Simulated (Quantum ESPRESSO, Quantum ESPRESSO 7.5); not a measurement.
**Cd(0001), 4 layers: test of the smearing**

Which setting serves for Cd(0001), 4 layers? The runs below step through one kind of setting.

Calculated with Quantum ESPRESSO 7.5; plane-wave DFT, PBE, GBRV ultrasoft pseudopotentials.

## 1. Set-up

The cell holds 4 atoms: 4 Cd. Cell: a = 2.980 Å, b = 2.980 Å, c = 24.430 Å, α = 90.0°, β = 90.0°, γ = 60.0°. It derives from Cd. Vacuum lies along c.

## 2. SCF with pw.x: mv smearing, 0.01 Ry

The first run is the reference of the series.

Input file c0.in:

```
&control
  prefix = 'c0'
  outdir = './out'
  pseudo_dir = './pseudo'
  calculation = 'scf'
  tprnfor = .true.
/
&system
  ibrav = 0
  nat = 4
  ntyp = 1
  ecutwfc = 40
  ecutrho = 200
  occupations = 'smearing'
  smearing = 'mv'
  degauss = 0.01
  assume_isolated = 'esm'
  esm_bc = 'bc1'
/
&electrons
  conv_thr = 1e-07
  mixing_beta = 0.4
  electron_maxstep = 120
  mixing_mode = 'local-TF'
/
ATOMIC_SPECIES
  Cd  112.4140  cd_pbe_v1.uspp.F.UPF
CELL_PARAMETERS angstrom
  2.98000000000000 0.00000000000000 0.00000000000000
  1.49000000000000 2.58075570327763 0.00000000000000
  0.00000000000000 0.00000000000000 24.43042000000000
ATOMIC_POSITIONS crystal
  Cd  0.666666666700 0.666666666700 -0.172539399650
  Cd  0.000000000000 0.000000000000 -0.057513133217
  Cd  0.666666666700 0.666666666700 0.057513133217
  Cd  0.000000000000 0.000000000000 0.172539399650
K_POINTS automatic
  12 12 1 0 0 0
```

The run is started by

```sh
$ OMP_NUM_THREADS=1 mpirun -n 4 pw.x -nk 4 -in c0.in > c0.out
```

The log of the run:

```text
Program PWSCF v.7.5 starts
[citation notice left out]

     Parallel version (MPI & OpenMP), running on       4 processor cores
     Number of MPI processes:                 4
     Threads/MPI process:                     1

     MPI processes distributed on     1 nodes
[...]
Current dimensions of program PWSCF are:
     Max number of different atomic species (ntypx) = 10
     Max number of k-points (npk) =  40000
     Max angular momentum in pseudopotentials (lmaxx) =  4
     Message from routine setup:
     using ibrav=0 with symmetry is DISCOURAGED, use correct ibrav instead

     K-points division:     npool     =       4
     Subspace diagonalization in iterative solution of the eigenvalue problem:
     a serial algorithm will be used

     G-vector sticks info
     --------------------
     sticks:   dense  smooth     PW     G-vecs:    dense   smooth      PW
     Sum         433     349    121                60663    43349    7917

     Using Slab Decomposition

     bravais-lattice index     =            0
     lattice parameter (alat)  =       5.6314  a.u.
     unit-cell volume          =    1267.9166 (a.u.)^3
     number of atoms/cell      =            4
     number of atomic types    =            1
     number of electrons       =        48.00
     number of Kohn-Sham states=           29
     kinetic-energy cutoff     =      40.0000  Ry
     charge density cutoff     =     200.0000  Ry
     scf convergence threshold =      1.0E-07
     mixing beta               =       0.4000
     number of iterations used =            8  local-TF  mixing
     Exchange-correlation= SLA  PW   PBE  PBE
                           (   1   4   3   4   0   0   0)

     Effective Screening Medium Method
     =================================
     Boundary Conditions: Vacuum-Slab-Vacuum
     total charge in unit cell        =   0.0000
     grid points for fit at edges     =        4

     celldm(1)=   5.631384  celldm(2)=   0.000000  celldm(3)=   0.000000
     celldm(4)=   0.000000  celldm(5)=   0.000000  celldm(6)=   0.000000

     crystal axes: (cart. coord. in units of alat)
               a(1) = (   1.000000   0.000000   0.000000 )
               a(2) = (   0.500000   0.866025   0.000000 )
               a(3) = (   0.000000   0.000000   8.198128 )

     reciprocal axes: (cart. coord. in units 2 pi/alat)
               b(1) = (  1.000000 -0.577350  0.000000 )
               b(2) = (  0.000000  1.154701  0.000000 )
               b(3) = (  0.000000  0.000000  0.121979 )

     PseudoPot. # 1 for Cd read from file:
     ./pseudo/cd_pbe_v1.uspp.F.UPF
     Pseudo is Ultrasoft + core correction, Zval = 12.0
     Generated by new atomic code, or converted to UPF format
     Using radial grid of  889 points,  6 beta functions with:
                l(1) =   0
                l(2) =   0
                l(3) =   1
                l(4) =   1
                l(5) =   2
                l(6) =   2
     Q(r) pseudized with  6 coefficients,  rinner =    1.000   1.000   1.000
                                                       1.000   1.000

     atomic species   valence    mass     pseudopotential
     Cd               12.00   112.41400     Cd( 1.00)

     12 Sym. Ops., with inversion, found ( 6 have fractional translation)

   Cartesian axes

     site n.     atom                  positions (alat units)
         1        Cd     tau(   1) = (   1.0000000   0.5773503  -1.4145000  )
         2        Cd     tau(   2) = (   0.0000000   0.0000000  -0.4715000  )
         3        Cd     tau(   3) = (   1.0000000   0.5773503   0.4715000  )
         4        Cd     tau(   4) = (   0.0000000   0.0000000   1.4145000  )

     number of k points=    19  Marzari-Vanderbilt smearing, width (Ry)=  0.0100
                       cart. coord. in units 2pi/alat
        k(    1) = (   0.0000000   0.0000000   0.0000000), wk =   0.0138889
        k(    2) = (   0.0000000   0.0962250   0.0000000), wk =   0.0833333
        k(    3) = (   0.0000000   0.1924501   0.0000000), wk =   0.0833333
        k(    4) = (   0.0000000   0.2886751   0.0000000), wk =   0.0833333
        k(    5) = (   0.0000000   0.3849002   0.0000000), wk =   0.0833333
        k(    6) = (   0.0000000   0.4811252   0.0000000), wk =   0.0833333
        k(    7) = (   0.0000000  -0.5773503   0.0000000), wk =   0.0416667
        k(    8) = (   0.0833333   0.1443376   0.0000000), wk =   0.0833333
        k(    9) = (   0.0833333   0.2405626   0.0000000), wk =   0.1666667
        k(   10) = (   0.0833333   0.3367877   0.0000000), wk =   0.1666667
[...]
k(   19) = (   0.3333333  -0.5773503   0.0000000), wk =   0.0277778

     Dense  grid:    60663 G-vectors     FFT dimensions: (  27,  27, 216)

     Smooth grid:    43349 G-vectors     FFT dimensions: (  24,  24, 192)

     Estimated max dynamical RAM per process >     103.21 MB

     Estimated total dynamical RAM >     368.39 MB

     Check: negative core charge=   -0.000001

     Initial potential from superposition of free atoms

     starting charge      45.9998, renormalised to      48.0000

     negative rho (up, down):  9.979E-02 0.000E+00
     Starting wfcs are   36 randomized atomic wfcs

     total cpu time spent up to now is        0.8 secs

     per-process dynamical memory:    51.4 Mb

     Self-consistent Calculation

     iteration #  1     ecut=    40.00 Ry     beta= 0.40
     Davidson diagonalization with overlap
     c_bands:  1 eigenvalues not converged
     ethr =  1.00E-02,  avg # of iterations =  6.4

     Threshold (ethr) on eigenvalues was too large:
     Diagonalizing with lowered threshold

     Davidson diagonalization with overlap
     ethr =  7.75E-04,  avg # of iterations =  6.2

     negative rho (up, down):  9.856E-02 0.000E+00

     total cpu time spent up to now is        4.1 secs

     total energy              =    -458.93179619 Ry
     estimated scf accuracy    <       0.48116609 Ry

     iteration #  2     ecut=    40.00 Ry     beta= 0.40
[...]
negative rho (up, down):  1.086E-01 0.000E+00

[...]
total energy              =    -458.78342465 Ry
     estimated scf accuracy    <       0.25868455 Ry

     iteration #  3     ecut=    40.00 Ry     beta= 0.40
[...]
negative rho (up, down):  1.183E-01 0.000E+00

[...]
total energy              =    -458.86275377 Ry
     estimated scf accuracy    <       0.02189158 Ry

     iteration #  4     ecut=    40.00 Ry     beta= 0.40
[...]
c_bands:  2 eigenvalues not converged
     c_bands:  2 eigenvalues not converged
     c_bands:  2 eigenvalues not converged
     c_bands:  3 eigenvalues not converged
     c_bands:  1 eigenvalues not converged
[...]
negative rho (up, down):  1.240E-01 0.000E+00

[...]
total energy              =    -458.87647197 Ry
     estimated scf accuracy    <       0.00759141 Ry

     iteration #  5     ecut=    40.00 Ry     beta= 0.40
[...]
c_bands:  1 eigenvalues not converged
     c_bands:  3 eigenvalues not converged
     c_bands:  2 eigenvalues not converged
[...]
negative rho (up, down):  1.208E-01 0.000E+00

[...]
total energy              =    -458.87935623 Ry
     estimated scf accuracy    <       0.00243741 Ry

     iteration #  6     ecut=    40.00 Ry     beta= 0.40
[...]
c_bands:  1 eigenvalues not converged
     c_bands:  1 eigenvalues not converged
[...]
negative rho (up, down):  1.069E-01 0.000E+00

[...]
total energy              =    -458.87782767 Ry
     estimated scf accuracy    <       0.00466624 Ry

     iteration #  7     ecut=    40.00 Ry     beta= 0.40
[...]
negative rho (up, down):  1.059E-01 0.000E+00

[...]
total energy              =    -458.88015569 Ry
     estimated scf accuracy    <       0.00229292 Ry

     iteration #  8     ecut=    40.00 Ry     beta= 0.40
[...]
c_bands:  1 eigenvalues not converged
[...]
negative rho (up, down):  1.027E-01 0.000E+00

[...]
total energy              =    -458.88075805 Ry
     estimated scf accuracy    <       0.00196869 Ry

     iteration #  9     ecut=    40.00 Ry     beta= 0.40
[...]
c_bands:  1 eigenvalues not converged
[...]
negative rho (up, down):  9.976E-02 0.000E+00

[...]
total energy              =    -458.88153689 Ry
     estimated scf accuracy    <       0.00044255 Ry

     iteration # 10     ecut=    40.00 Ry     beta= 0.40
[...]
c_bands:  1 eigenvalues not converged
[...]
negative rho (up, down):  9.787E-02 0.000E+00

[...]
total energy              =    -458.88262224 Ry
     estimated scf accuracy    <       0.00017940 Ry

     iteration # 11     ecut=    40.00 Ry     beta= 0.40
[...]
c_bands:  1 eigenvalues not converged
     c_bands:  1 eigenvalues not converged
[...]
negative rho (up, down):  9.745E-02 0.000E+00

[...]
total energy              =    -458.88278118 Ry
     estimated scf accuracy    <       0.00002244 Ry

     iteration # 12     ecut=    40.00 Ry     beta= 0.40
[...]
negative rho (up, down):  9.754E-02 0.000E+00

[...]
total energy              =    -458.88288275 Ry
     estimated scf accuracy    <       0.00001748 Ry

     iteration # 13     ecut=    40.00 Ry     beta= 0.40
[...]
negative rho (up, down):  9.770E-02 0.000E+00

[...]
total energy              =    -458.88288925 Ry
     estimated scf accuracy    <       0.00000207 Ry

     iteration # 14     ecut=    40.00 Ry     beta= 0.40
[...]
negative rho (up, down):  9.768E-02 0.000E+00

[...]
total energy              =    -458.88284098 Ry
     estimated scf accuracy    <       0.00000265 Ry

     iteration # 15     ecut=    40.00 Ry     beta= 0.40
[...]
negative rho (up, down):  9.769E-02 0.000E+00

[...]
total energy              =    -458.88283236 Ry
     estimated scf accuracy    <       0.00000021 Ry

     iteration # 16     ecut=    40.00 Ry     beta= 0.40
[...]
negative rho (up, down):  9.769E-02 0.000E+00

[...]
total energy              =    -458.88286315 Ry
     estimated scf accuracy    <       0.00000109 Ry

     iteration # 17     ecut=    40.00 Ry     beta= 0.40
[...]
negative rho (up, down):  9.768E-02 0.000E+00

[...]
End of self-consistent calculation

          k = 0.0000 0.0000 0.0000 (  5433 PWs)   bands (ev):

   -13.6756 -13.5654 -13.4422 -13.4191 -13.0798 -13.0798 -13.0557 -13.0557
   -12.9327 -12.9327 -12.9317 -12.9317 -12.5137 -12.5137 -12.4246 -12.4032
   -12.4032 -12.2879 -12.2879 -12.2726 -12.2726 -11.5103 -10.0911  -8.1744
    -5.9239  -3.3869  -1.1860  -0.2914  -0.2567

          k = 0.0000 0.0962 0.0000 (  5437 PWs)   bands (ev):

   -13.6054 -13.4951 -13.3719 -13.3519 -13.1054 -13.0817 -13.0174 -12.9944
   -12.9599 -12.9565 -12.8715 -12.8703 -12.5817 -12.5319 -12.5193 -12.4142
   -12.3960 -12.3709 -12.2953 -12.2759 -12.1983 -11.3193  -9.9149  -8.0364
    -5.6861  -3.2096  -1.0307  -0.1331  -0.0976

          k = 0.0000 0.1925 0.0000 (  5432 PWs)   bands (ev):

   -13.4879 -13.3835 -13.2608 -13.2473 -13.1585 -13.1020 -12.9876 -12.9605
   -12.8439 -12.8248 -12.7398 -12.7069 -12.6996 -12.6734 -12.5712 -12.5612
   -12.5296 -12.4422 -12.3156 -12.2859 -11.7124 -10.7962  -9.4093  -7.6165
    -5.0096  -2.6857  -0.5677   0.3383   0.3788

          k = 0.0000 0.2887 0.0000 (  5432 PWs)   bands (ev):

   -13.5428 -13.4444 -13.3228 -13.3117 -13.1362 -13.1250 -12.9454 -12.9279
   -12.7602 -12.6906 -12.6708 -12.6550 -12.6196 -12.6138 -12.5728 -12.4964
   -12.4366 -12.4241 -12.3404 -12.3001 -10.7989  -9.9189  -8.5729  -6.8842
    -3.9759  -1.8420   0.1896   1.1149   1.1620

          k = 0.0000 0.3849 0.0000 (  5400 PWs)   bands (ev):

   -13.6730 -13.5787 -13.4601 -13.4491 -13.3021 -13.2354 -13.0432 -12.9231
   -12.7240 -12.7195 -12.5643 -12.5421 -12.5056 -12.4505 -12.4058 -12.3268
   -12.3076 -12.2849 -12.1796 -12.1766  -9.4678  -8.6452  -7.3694  -5.7939
    -2.6743  -0.7686  -0.4945   0.3149   1.0371

          k = 0.0000 0.4811 0.0000 (  5430 PWs)   bands (ev):

   -13.7768 -13.6844 -13.5685 -13.5546 -13.4342 -13.3424 -13.1369 -13.0057
   -12.7602 -12.6370 -12.5896 -12.4134 -12.4120 -12.3471 -12.3391 -12.2995
   -12.1124 -12.1004 -11.9802 -11.9798  -7.7643  -6.9996  -5.8244  -4.4624
    -2.9671  -2.3167  -1.4952  -0.8803  -0.0269

[...]
the Fermi energy is    -3.7210 ev

!    total energy              =    -458.88286936 Ry
     estimated scf accuracy    <       0.00000002 Ry
     smearing contrib. (-TS)   =      -0.00017121 Ry
     internal energy E=F+TS    =    -458.88269816 Ry

     The total energy is F=E-TS. E is the sum of the following terms:
     one-electron contribution =    7214.43168510 Ry
     hartree contribution      =   -3585.45829542 Ry
     xc contribution           =    -157.44878253 Ry
     ewald contribution        =   -3930.40730530 Ry

     convergence has been achieved in  17 iterations

     negative rho (up, down):  9.768E-02 0.000E+00

     Forces acting on atoms (cartesian axes, Ry/au):

     atom    1 type  1   force =     0.00000000    0.00000000   -0.00477993
     atom    2 type  1   force =     0.00000000    0.00000000   -0.00043267
     atom    3 type  1   force =     0.00000000    0.00000000    0.00043267
     atom    4 type  1   force =     0.00000000    0.00000000    0.00477993

     Total force =     0.006787     Total SCF correction =     0.000262

[...]
=------------------------------------------------------------------------------=
   JOB DONE.
=------------------------------------------------------------------------------=
[...]
```

Elapsed: 45 s, on 4 MPI ranks of Arm Neoverse V2, shared host; peak memory 0.4 GiB; 3 min of CPU time.

Numbers from this step:

| Property | Result |
| --- | --- |
| free energy | -6243.4195 eV |
| Fermi energy | -3.721 eV |
| vacuum line at the lower end of the cell, over the Fermi level | 3.721 eV |
| vacuum line at the upper end of the cell, over the Fermi level | 3.721 eV |

Electrostatic potential energy of an electron; zero at the Fermi level. The potential energy, planar mean by z:

| z (Å) | potential energy, planar mean (eV) |
| --- | --- |
| -12.0 | 3.72 |
| -11.5 | 3.72 |
| -11.0 | 3.72 |
| -10.5 | 3.72 |
| -10.0 | 3.72 |
| -9.5 | 3.72 |
| -9.0 | 3.72 |
| -8.5 | 3.72 |
| -8.0 | 3.72 |
| -7.5 | 3.71 |
| -7.0 | 3.67 |
| -6.5 | 3.56 |
| -6.0 | 3.17 |
| -5.5 | 1.78 |
| -5.0 | -3.89 |
| -4.5 | -12.2 |
| -4.0 | -13.0 |
| -3.5 | -5.33 |
| -3.0 | 0.651 |
| -2.5 | 0.0631 |
| -2.0 | -7.59 |
| -1.5 | -13.9 |
| -1.0 | -10.8 |
| -0.5 | -2.20 |
| 0.0 | 1.04 |
| 0.5 | -2.20 |
| 1.0 | -10.8 |
| 1.5 | -13.9 |
| 2.0 | -7.59 |
| 2.5 | 0.0631 |
| 3.0 | 0.651 |
| 3.5 | -5.33 |
| 4.0 | -13.0 |
| 4.5 | -12.2 |
| 5.0 | -3.89 |
| 5.5 | 1.78 |
| 6.0 | 3.17 |
| 6.5 | 3.56 |
| 7.0 | 3.67 |
| 7.5 | 3.71 |
| 8.0 | 3.72 |
| 8.5 | 3.72 |
| 9.0 | 3.72 |
| 9.5 | 3.72 |
| 10.0 | 3.72 |
| 10.5 | 3.72 |
| 11.0 | 3.72 |
| 11.5 | 3.72 |
| 12.0 | 3.72 |

The program's own clock; routines nest. Time by routine:

| routine | wall time (s) | calls |
| --- | --- | --- |
| PWSCF | 43.98 | 1 |
| electrons | 42.87 | 1 |
| c_bands | 33.59 | 18 |
| cegterg | 29.55 | 90 |
| h_psi | 20.16 | 1121 |
| fftw | 16.63 | 25704 |
| vloc_psi | 16.47 | 1121 |
| mix_rho | 4.05 | 18 |
| sum_band | 3.32 | 18 |
| ffts | 2.4 | 1988 |
| calbec | 2.19 | 1231 |
| add_vuspsi | 1.84 | 1121 |
| s_psi | 1.78 | 1121 |
| h_psi:calbec | 1.76 | 1121 |

The vacuum levels are read from the outermost 0.7 Å of the cell on either side.

The run needed 17 iterations to bring the estimated error under 1e-07 Ry; the largest force on any atom, held or free, is 0.12 eV/Å.

Inside the slab this potential holds the local part of the pseudopotentials, which can be repulsive at the nuclei; only its value in the vacuum has a meaning of its own.

## 3. Ground state: mv smearing, 0.02 Ry

c1.in, as its differences from the input of step 2:

```diff
@@ -1,3 +1,3 @@
 &control
-  prefix = 'c0'
+  prefix = 'c1'
   outdir = './out'
@@ -15,3 +15,3 @@
   smearing = 'mv'
-  degauss = 0.01
+  degauss = 0.02
   assume_isolated = 'esm'
```

The run is started by

```sh
$ OMP_NUM_THREADS=1 mpirun -n 4 pw.x -nk 4 -in c1.in > c1.out
```

The log of the run:

```text
[banner, memory and clock lines left out]
Program PWSCF v.7.5 starts
[...]
Message from routine setup:
[...]
number of electrons       =        48.00
     number of Kohn-Sham states=           29
     kinetic-energy cutoff     =      40.0000  Ry
     charge density cutoff     =     200.0000  Ry
[...]
number of k points=    19  Marzari-Vanderbilt smearing, width (Ry)=  0.0200
[...]
Dense  grid:    60663 G-vectors     FFT dimensions: (  27,  27, 216)
[...]
negative rho (up, down):  9.979E-02 0.000E+00
     Starting wfcs are   36 randomized atomic wfcs
[...]
negative rho (up, down):  9.869E-02 0.000E+00
[...]
estimated scf accuracy    <       0.48175710 Ry
[...]
negative rho (up, down):  1.089E-01 0.000E+00
[...]
estimated scf accuracy    <       0.25941017 Ry
[...]
negative rho (up, down):  1.186E-01 0.000E+00
[...]
estimated scf accuracy    <       0.02149856 Ry
[...]
negative rho (up, down):  1.239E-01 0.000E+00
[...]
estimated scf accuracy    <       0.00744628 Ry
[...]
negative rho (up, down):  1.207E-01 0.000E+00
[...]
estimated scf accuracy    <       0.00239867 Ry
[...]
negative rho (up, down):  1.067E-01 0.000E+00
[...]
estimated scf accuracy    <       0.00466018 Ry
[...]
negative rho (up, down):  1.055E-01 0.000E+00
[...]
estimated scf accuracy    <       0.00169997 Ry
[...]
negative rho (up, down):  1.021E-01 0.000E+00
[...]
estimated scf accuracy    <       0.00203592 Ry
[...]
negative rho (up, down):  1.001E-01 0.000E+00
[...]
estimated scf accuracy    <       0.00018073 Ry
[...]
negative rho (up, down):  9.833E-02 0.000E+00
[...]
estimated scf accuracy    <       0.00021722 Ry
[...]
negative rho (up, down):  9.739E-02 0.000E+00
[...]
estimated scf accuracy    <       0.00001532 Ry
[...]
negative rho (up, down):  9.755E-02 0.000E+00
[...]
estimated scf accuracy    <       0.00000565 Ry
[...]
negative rho (up, down):  9.776E-02 0.000E+00
[...]
estimated scf accuracy    <       0.00000263 Ry
[...]
negative rho (up, down):  9.772E-02 0.000E+00
[...]
estimated scf accuracy    <       0.00000045 Ry
[...]
negative rho (up, down):  9.768E-02 0.000E+00
[...]
the Fermi energy is    -3.6984 ev
!    total energy              =    -458.88314897 Ry
     estimated scf accuracy    <       0.00000006 Ry
     smearing contrib. (-TS)   =      -0.00077462 Ry
     internal energy E=F+TS    =    -458.88237435 Ry
[...]
one-electron contribution =    7214.41428208 Ry
     hartree contribution      =   -3585.44027124 Ry
     xc contribution           =    -157.44907988 Ry
     ewald contribution        =   -3930.40730530 Ry
     convergence has been achieved in  15 iterations
     negative rho (up, down):  9.768E-02 0.000E+00
[...]
Total force =     0.006318     Total SCF correction =     0.000691
[...]
```

The job ended after 40 s (4 MPI ranks; peak memory 0.4 GiB).

Numbers from this step:

- free energy: -6243.4233 eV
- Fermi energy: -3.698 eV
- vacuum line at the lower end of the cell, over the Fermi level: 3.698 eV
- vacuum line at the upper end of the cell, over the Fermi level: 3.698 eV

The program's own clock; routines nest. Time by routine:

| routine | wall time (s) | calls |
| --- | --- | --- |
| PWSCF | 39.14 | 1 |
| electrons | 38.04 | 1 |
| c_bands | 29.87 | 16 |
| cegterg | 25.21 | 80 |
| h_psi | 17.16 | 1081 |
| fftw | 14.16 | 22092 |
| vloc_psi | 13.97 | 1081 |
| mix_rho | 3.54 | 16 |
| sum_band | 2.96 | 16 |
| ffts | 2.11 | 1752 |
| calbec | 1.91 | 1181 |
| add_vuspsi | 1.59 | 1081 |
| s_psi | 1.54 | 1081 |
| h_psi:calbec | 1.52 | 1081 |

Counted from each run's own zero (the Fermi level), the vacuum level differs from the first run's by -23 meV.

(Continued in part 2 of 3.)

[Logs are printed without paths, hosts, clocks, repeated set-up lines and the standing remarks that a program may print on its own settings, such as how far it seeks lower states.]

[Hosts, paths, dates, database ids (printed as entryN), source tags and the programs' standing remarks are cut or masked in the printed files.]

[Maps of the electrostatic potential energy from the unnamed code leave out the sawtooth potential of an applied field or a dipole correction, so their vacuum need not be flat; planar profiles and work functions include it.]
